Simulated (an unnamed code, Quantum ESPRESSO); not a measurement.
# Ballistic transmission: 5 layers of LiF(001) between Al(100) leads, part 2 of 5

How well does the junction conduct in the ballistic limit? It is: 5 layers of LiF(001) between Al(100) leads.

Quantum ESPRESSO 7.5; plane-wave DFT, PBE, GBRV ultrasoft pseudopotentials; cross-check by the unnamed code with PAW datasets.

So far. Step 2 (Ground state): The run needed 55 iterations to bring the estimated error under 1e-07 Ry; the largest force on any atom, held or free, is 0.64 eV/Å.

### Step 3. The open system

Level of this step: transmission by pwcond, lead and junction from one cell; plane-wave DFT, PBE, GBRV ultrasoft pseudopotentials (Quantum ESPRESSO).

prefixt takes both regions from one run: the lead from 0 to bdl, the scattering region from bdl to bds (units of alat). ikind = 1 puts the same lead on both sides. The program's T_tot counts both spins in a run without spin; the tables below give T per spin.

Contents of cond.in:

```
&inputcond
  outdir = './out'
  prefixt = 'scf'
  tran_file = 'cond.dat'
  bdl = 2.8284271247
  bds = 12.8959474351
  ikind = 1
  ewind = 4.0
  epsproj = 1e-05
  nz1 = 7
  energy0 = 0.4
  denergy = -0.4
/
28
  0.00000000 0.00000000 0.00694444
  0.00000000 0.08333333 0.02777778
  0.00000000 0.16666667 0.02777778
  0.00000000 0.25000000 0.02777778
  0.00000000 0.33333333 0.02777778
  0.00000000 0.41666667 0.02777778
  0.00000000 0.50000000 0.01388889
  0.08333333 0.08333333 0.02777778
  0.08333333 0.16666667 0.05555556
  0.08333333 0.25000000 0.05555556
  0.08333333 0.33333333 0.05555556
  0.08333333 0.41666667 0.05555556
  0.08333333 0.50000000 0.02777778
  0.16666667 0.16666667 0.02777778
  0.16666667 0.25000000 0.05555556
  0.16666667 0.33333333 0.05555556
  0.16666667 0.41666667 0.05555556
  0.16666667 0.50000000 0.02777778
  0.25000000 0.25000000 0.02777778
  0.25000000 0.33333333 0.05555556
  0.25000000 0.41666667 0.05555556
  0.25000000 0.50000000 0.02777778
  0.33333333 0.33333333 0.02777778
  0.33333333 0.41666667 0.05555556
  0.33333333 0.50000000 0.02777778
  0.41666667 0.41666667 0.02777778
  0.41666667 0.50000000 0.02777778
  0.50000000 0.50000000 0.00694444
3
```

The run is started by

```sh
> OMP_NUM_THREADS=1 mpirun -n 2 pwcond.x -in cond.in > cond.out
```

The log of the run:

```text
[banner, memory and clock lines left out]
Program PWCOND v.7.5 starts

          URL

     ./out/scf.save/

     IMPORTANT: XC functional enforced from input :
     Exchange-correlation= PBE
                           (   1   4   3   4   0   0   0)
     Any further DFT definition will be discarded
     Please, verify this is what you really want

     Reading collected, re-writing distributed wavefunctions

===== INPUT FILE containing all the regions =====

     GEOMETRY:

     lattice parameter (alat)  =       5.3984  a.u.
     the volume                =    2028.8454 (a.u.)^3
     the cross section         =      29.1427 (a.u.)^2
     l of the unit cell        =      12.8959 (alat)
     number of atoms/cell      =           23
     number of atomic types    =            3

     crystal axes: (cart. coord. in units of alat)
               a(1) = (  1.0000  0.0000  0.0000 )
               a(2) = (  0.0000  1.0000  0.0000 )
               a(3) = (  0.0000  0.0000 12.8959 )

   Cartesian axes

     site n.     atom                  positions (alat units)
          1        Al     tau(  1)=(  0.0000  0.0000 12.8959  )
          2        Al     tau(  2)=(  0.5000  0.5000  0.7071  )
          3        Al     tau(  3)=(  0.0000  0.0000  1.4142  )
          4        Al     tau(  4)=(  0.5000  0.5000  2.1213  )
          5        Al     tau(  5)=(  0.0000  0.0000  2.8284  )
          6        Al     tau(  6)=(  0.5000  0.5000  3.5355  )
          7        F      tau(  7)=(  0.5000  0.5000  4.3407  )
          8        Li     tau(  8)=(  0.0000  0.0000  4.3407  )
          9        F      tau(  9)=(  0.0000  0.0000  5.0408  )
         10        Li     tau( 10)=(  0.5000  0.5000  5.0408  )
         11        F      tau( 11)=(  0.5000  0.5000  5.7409  )
         12        Li     tau( 12)=(  0.0000  0.0000  5.7409  )
         13        F      tau( 13)=(  0.0000  0.0000  6.4410  )
         14        Li     tau( 14)=(  0.5000  0.5000  6.4410  )
         15        F      tau( 15)=(  0.5000  0.5000  7.1411  )
         16        Li     tau( 16)=(  0.0000  0.0000  7.1411  )
         17        Al     tau( 17)=(  0.5000  0.5000  7.9462  )
         18        Al     tau( 18)=(  0.0000  0.0000  8.6533  )
         19        Al     tau( 19)=(  0.5000  0.5000  9.3604  )
         20        Al     tau( 20)=(  0.0000  0.0000 10.0675  )
         21        Al     tau( 21)=(  0.5000  0.5000 10.7746  )
         22        Al     tau( 22)=(  0.0000  0.0000 11.4817  )
         23        Al     tau( 23)=(  0.5000  0.5000 12.1888  )

     nr1s                      =           24
     nr2s                      =           24
     nr3s                      =          288
     nr1sx                     =           24
     nr2sx                     =           24
     nr3sx                     =          288
     nr1                       =           25
     nr2                       =           25
     nr3                       =          320
     nr1x                      =           25
     nr2x                      =           25
     nr3x                      =          320

 _______________________________
  Radii of nonlocal spheres:

     type       ibeta     ang. mom.          radius (alat units)
       Al         1         0                    0.3554
       Al         2         1                    0.3554
       Al         3         2                    0.3554
       F          1         0                    0.2615
       F          2         0                    0.2615
       F          3         1                    0.2615
       F          4         1                    0.2615
       Li         1         0                    0.3735
       Li         2         0                    0.3735
       Li         3         0                    0.3735
       Li         4         1                    0.3735
       Li         5         1                    0.3735
----- General information -----

--- T calc. with identical leads (ikind=1) ---

     nrx                       =           24
     nry                       =           24
     nz1                       =            7

     energy0               =         4.0E-01
     denergy               =        -4.0E-01
     nenergy               =          3
     ecut2d                =         4.0E+01
     ewind                 =         4.0E+00
     epsproj               =         1.0E-05

     number of k_|| points=   28
                       cryst. coord.
        k(    1) = (   0.0000000   0.0000000), wk =   0.0069444
        k(    2) = (   0.0000000   0.0833333), wk =   0.0277778
        k(    3) = (   0.0000000   0.1666667), wk =   0.0277778
        k(    4) = (   0.0000000   0.2500000), wk =   0.0277778
        k(    5) = (   0.0000000   0.3333333), wk =   0.0277778
        k(    6) = (   0.0000000   0.4166667), wk =   0.0277778
        k(    7) = (   0.0000000   0.5000000), wk =   0.0138889
        k(    8) = (   0.0833333   0.0833333), wk =   0.0277778
        k(    9) = (   0.0833333   0.1666667), wk =   0.0555556
        k(   10) = (   0.0833333   0.2500000), wk =   0.0555556
        k(   11) = (   0.0833333   0.3333333), wk =   0.0555556
        k(   12) = (   0.0833333   0.4166667), wk =   0.0555556
        k(   13) = (   0.0833333   0.5000000), wk =   0.0277778
        k(   14) = (   0.1666667   0.1666667), wk =   0.0277778
        k(   15) = (   0.1666667   0.2500000), wk =   0.0555556
        k(   16) = (   0.1666667   0.3333333), wk =   0.0555556
        k(   17) = (   0.1666667   0.4166667), wk =   0.0555556
        k(   18) = (   0.1666667   0.5000000), wk =   0.0277778
        k(   19) = (   0.2500000   0.2500000), wk =   0.0277778
        k(   20) = (   0.2500000   0.3333333), wk =   0.0555556
        k(   21) = (   0.2500000   0.4166667), wk =   0.0555556
        k(   22) = (   0.2500000   0.5000000), wk =   0.0277778
        k(   23) = (   0.3333333   0.3333333), wk =   0.0277778
        k(   24) = (   0.3333333   0.4166667), wk =   0.0555556
        k(   25) = (   0.3333333   0.5000000), wk =   0.0277778
        k(   26) = (   0.4166667   0.4166667), wk =   0.0277778
        k(   27) = (   0.4166667   0.5000000), wk =   0.0277778
        k(   28) = (   0.5000000   0.5000000), wk =   0.0069444
----- Information about left/right lead -----

     nocros                   =            9
     noins                    =           27
     norb                     =           45
     norbf                    =          175
     nrz                      =           63

      iorb      type   ibeta   ang. mom.   m       position (alat)
        1        1       1        0        1   taunew(   1)=(  0.0000  0.0000  0.0000)
[...]
151        1       2        1        2   taunew( 151)=(  0.0000  0.0000  8.6533)
      152        1       2        1        3   taunew( 152)=(  0.0000  0.0000  8.6533)
      153        1       3        2        1   taunew( 153)=(  0.0000  0.0000  8.6533)
      154        1       3        2        2   taunew( 154)=(  0.0000  0.0000  8.6533)
      155        1       3        2        3   taunew( 155)=(  0.0000  0.0000  8.6533)
      156        1       3        2        4   taunew( 156)=(  0.0000  0.0000  8.6533)
      157        1       3        2        5   taunew( 157)=(  0.0000  0.0000  8.6533)
      158        1       1        0        1   taunew( 158)=(  0.5000  0.5000  9.3604)
      159        1       2        1        1   taunew( 159)=(  0.5000  0.5000  9.3604)
      160        1       2        1        2   taunew( 160)=(  0.5000  0.5000  9.3604)
      161        1       2        1        3   taunew( 161)=(  0.5000  0.5000  9.3604)
      162        1       3        2        1   taunew( 162)=(  0.5000  0.5000  9.3604)
      163        1       3        2        2   taunew( 163)=(  0.5000  0.5000  9.3604)
      164        1       3        2        3   taunew( 164)=(  0.5000  0.5000  9.3604)
      165        1       3        2        4   taunew( 165)=(  0.5000  0.5000  9.3604)
      166        1       3        2        5   taunew( 166)=(  0.5000  0.5000  9.3604)
      167        1       1        0        1   taunew( 167)=(  0.0000  0.0000 10.0675)
      168        1       2        1        1   taunew( 168)=(  0.0000  0.0000 10.0675)
      169        1       2        1        2   taunew( 169)=(  0.0000  0.0000 10.0675)
      170        1       2        1        3   taunew( 170)=(  0.0000  0.0000 10.0675)
      171        1       3        2        1   taunew( 171)=(  0.0000  0.0000 10.0675)
      172        1       3        2        2   taunew( 172)=(  0.0000  0.0000 10.0675)
      173        1       3        2        3   taunew( 173)=(  0.0000  0.0000 10.0675)
      174        1       3        2        4   taunew( 174)=(  0.0000  0.0000 10.0675)
      175        1       3        2        5   taunew( 175)=(  0.0000  0.0000 10.0675)
 ngper, shell number =           97          16
 ngper, n2d =           97          61
---  E-Ef =    0.4000000  k =    0.0000000   0.0000000
---  ie =          1  ik =          1
 Nchannels of the left tip =            1
 Right moving states:
   k1(2pi/a)   k2(2pi/a)   E-Ef (eV)
   0.2727843  -0.0000012   0.4000000
 Left moving states:
   k1(2pi/a)   k2(2pi/a)   E-Ef (eV)
  -0.2727843  -0.0000012   0.4000000

 to transmit
 Band j to band i transmissions and reflections:
    j         i     |T_ij|^2    |R_ij|^2

    1 -->     1     0.00000     1.00000
   Total T_j, R_j =    0.00000  1.00000

E-Ef(ev), T(x2 spins) =    0.4000000   0.0000025
---  E-Ef =    0.0000000  k =    0.0000000   0.0000000
---  ie =          2  ik =          1
 Nchannels of the left tip =            1
 Right moving states:
   k1(2pi/a)   k2(2pi/a)   E-Ef (eV)
   0.2294231  -0.0000012   0.0000000
 Left moving states:
   k1(2pi/a)   k2(2pi/a)   E-Ef (eV)
  -0.2294231  -0.0000012   0.0000000

 to transmit
 Band j to band i transmissions and reflections:
    j         i     |T_ij|^2    |R_ij|^2

    1 -->     1     0.00000     1.00000
   Total T_j, R_j =    0.00000  1.00000

E-Ef(ev), T(x2 spins) =    0.0000000   0.0000011
---  E-Ef =   -0.4000000  k =    0.0000000   0.0000000
---  ie =          3  ik =          1
 Nchannels of the left tip =            1
 Right moving states:
   k1(2pi/a)   k2(2pi/a)   E-Ef (eV)
   0.1844192  -0.0000013  -0.4000000
 Left moving states:
   k1(2pi/a)   k2(2pi/a)   E-Ef (eV)
  -0.1844192  -0.0000013  -0.4000000

 to transmit
 Band j to band i transmissions and reflections:
    j         i     |T_ij|^2    |R_ij|^2

    1 -->     1     0.00000     1.00000
   Total T_j, R_j =    0.00000  1.00000

E-Ef(ev), T(x2 spins) =   -0.4000000   0.0000006
 ngper, shell number =           95          53
 ngper, n2d =           95          64
[... further energies and points left out ...]
---  E-Ef =    0.4000000  k =    0.5000000   0.5000000
---  ie =          1  ik =         28
 Nchannels of the left tip =            2
 Right moving states:
   k1(2pi/a)   k2(2pi/a)   E-Ef (eV)
   0.2503593  -0.0000020   0.4000000
   0.2503593  -0.0000020   0.4000000
 Left moving states:
   k1(2pi/a)   k2(2pi/a)   E-Ef (eV)
  -0.2503593  -0.0000020   0.4000000
  -0.2503593  -0.0000020   0.4000000

 to transmit
 Band j to band i transmissions and reflections:
    j         i     |T_ij|^2    |R_ij|^2

    1 -->     1     0.00000     0.14005
    1 -->     2     0.00000     0.85995
   Total T_j, R_j =    0.00000  1.00000

    2 -->     1     0.00000     0.85995
    2 -->     2     0.00000     0.14005
   Total T_j, R_j =    0.00000  1.00000

E-Ef(ev), T(x2 spins) =    0.4000000   0.0000000
---  E-Ef =    0.0000000  k =    0.5000000   0.5000000
---  ie =          2  ik =         28
 Nchannels of the left tip =            4
 Right moving states:
   k1(2pi/a)   k2(2pi/a)   E-Ef (eV)
  -0.1343832   0.0000008   0.0000000
  -0.1375757  -0.0000029   0.0000000
   0.1716094  -0.0000021   0.0000000
   0.1716094  -0.0000021   0.0000000
 Left moving states:
   k1(2pi/a)   k2(2pi/a)   E-Ef (eV)
   0.1343832   0.0000008   0.0000000
   0.1375757  -0.0000029   0.0000000
  -0.1716094  -0.0000021   0.0000000
  -0.1716094  -0.0000021   0.0000000

 to transmit
 Band j to band i transmissions and reflections:
    j         i     |T_ij|^2    |R_ij|^2

    1 -->     1     0.00000     1.00000
    1 -->     2     0.00000     0.00000
    1 -->     3     0.00000     0.00000
    1 -->     4     0.00000     0.00000
   Total T_j, R_j =    0.00000  1.00000

    2 -->     1     0.00000     0.00000
    2 -->     2     0.00000     1.00000
    2 -->     3     0.00000     0.00000
    2 -->     4     0.00000     0.00000
   Total T_j, R_j =    0.00000  1.00000

    3 -->     1     0.00000     0.00000
    3 -->     2     0.00000     0.00000
    3 -->     3     0.00000     0.06773
    3 -->     4     0.00000     0.93227
   Total T_j, R_j =    0.00000  1.00000

    4 -->     1     0.00000     0.00000
    4 -->     2     0.00000     0.00000
    4 -->     3     0.00000     0.93227
    4 -->     4     0.00000     0.06773
   Total T_j, R_j =    0.00000  1.00000

E-Ef(ev), T(x2 spins) =    0.0000000   0.0000000
---  E-Ef =   -0.4000000  k =    0.5000000   0.5000000
---  ie =          3  ik =         28
 Nchannels of the left tip =            4
 Right moving states:
   k1(2pi/a)   k2(2pi/a)   E-Ef (eV)
   0.0871612  -0.0000021  -0.4000000
   0.0871612  -0.0000021  -0.4000000
  -0.2703332   0.0000008  -0.4000000
  -0.2720060  -0.0000028  -0.4000000
 Left moving states:
   k1(2pi/a)   k2(2pi/a)   E-Ef (eV)
  -0.0871612  -0.0000021  -0.4000000
  -0.0871612  -0.0000021  -0.4000000
   0.2703332   0.0000008  -0.4000000
   0.2720060  -0.0000028  -0.4000000

 to transmit
 Band j to band i transmissions and reflections:
    j         i     |T_ij|^2    |R_ij|^2

    1 -->     1     0.00000     0.24804
    1 -->     2     0.00000     0.75196
    1 -->     3     0.00000     0.00000
    1 -->     4     0.00000     0.00000
   Total T_j, R_j =    0.00000  1.00000

    2 -->     1     0.00000     0.75196
    2 -->     2     0.00000     0.24804
    2 -->     3     0.00000     0.00000
    2 -->     4     0.00000     0.00000
   Total T_j, R_j =    0.00000  1.00000

    3 -->     1     0.00000     0.00000
    3 -->     2     0.00000     0.00000
    3 -->     3     0.00000     1.00000
    3 -->     4     0.00000     0.00000
   Total T_j, R_j =    0.00000  1.00000

    4 -->     1     0.00000     0.00000
    4 -->     2     0.00000     0.00000
    4 -->     3     0.00000     0.00000
    4 -->     4     0.00000     1.00000
   Total T_j, R_j =    0.00000  1.00000

E-Ef(ev), T(x2 spins) =   -0.4000000   0.0000000
   T_tot     0.40000      0.69598E-06
   T_tot     0.00000      0.74596E-06
   T_tot    -0.40000      0.70390E-06

Note: The following floating-point exceptions are signalling: IEEE_UNDERFLOW_FLAG IEEE_DENORMAL
Note: The following floating-point exceptions are signalling: IEEE_UNDERFLOW_FLAG IEEE_DENORMAL
```

The run finished, but its numbers are not taken as the system's. The fault: channel counts that differ from the second code's on over 12 % of the mesh's weight.

(Part 2 of 5 ends here.)

[Logs are printed without paths, hosts, clocks, repeated set-up lines and the standing remarks that a program may print on its own settings, such as how far it seeks lower states.]

[Hosts, paths, dates, database ids (printed as entryN), source tags and the programs' standing remarks are cut or masked in the printed files.]

[Maps of the electrostatic potential energy from the unnamed code leave out the sawtooth potential of an applied field or a dipole correction, so their vacuum need not be flat; planar profiles and work functions include it.]
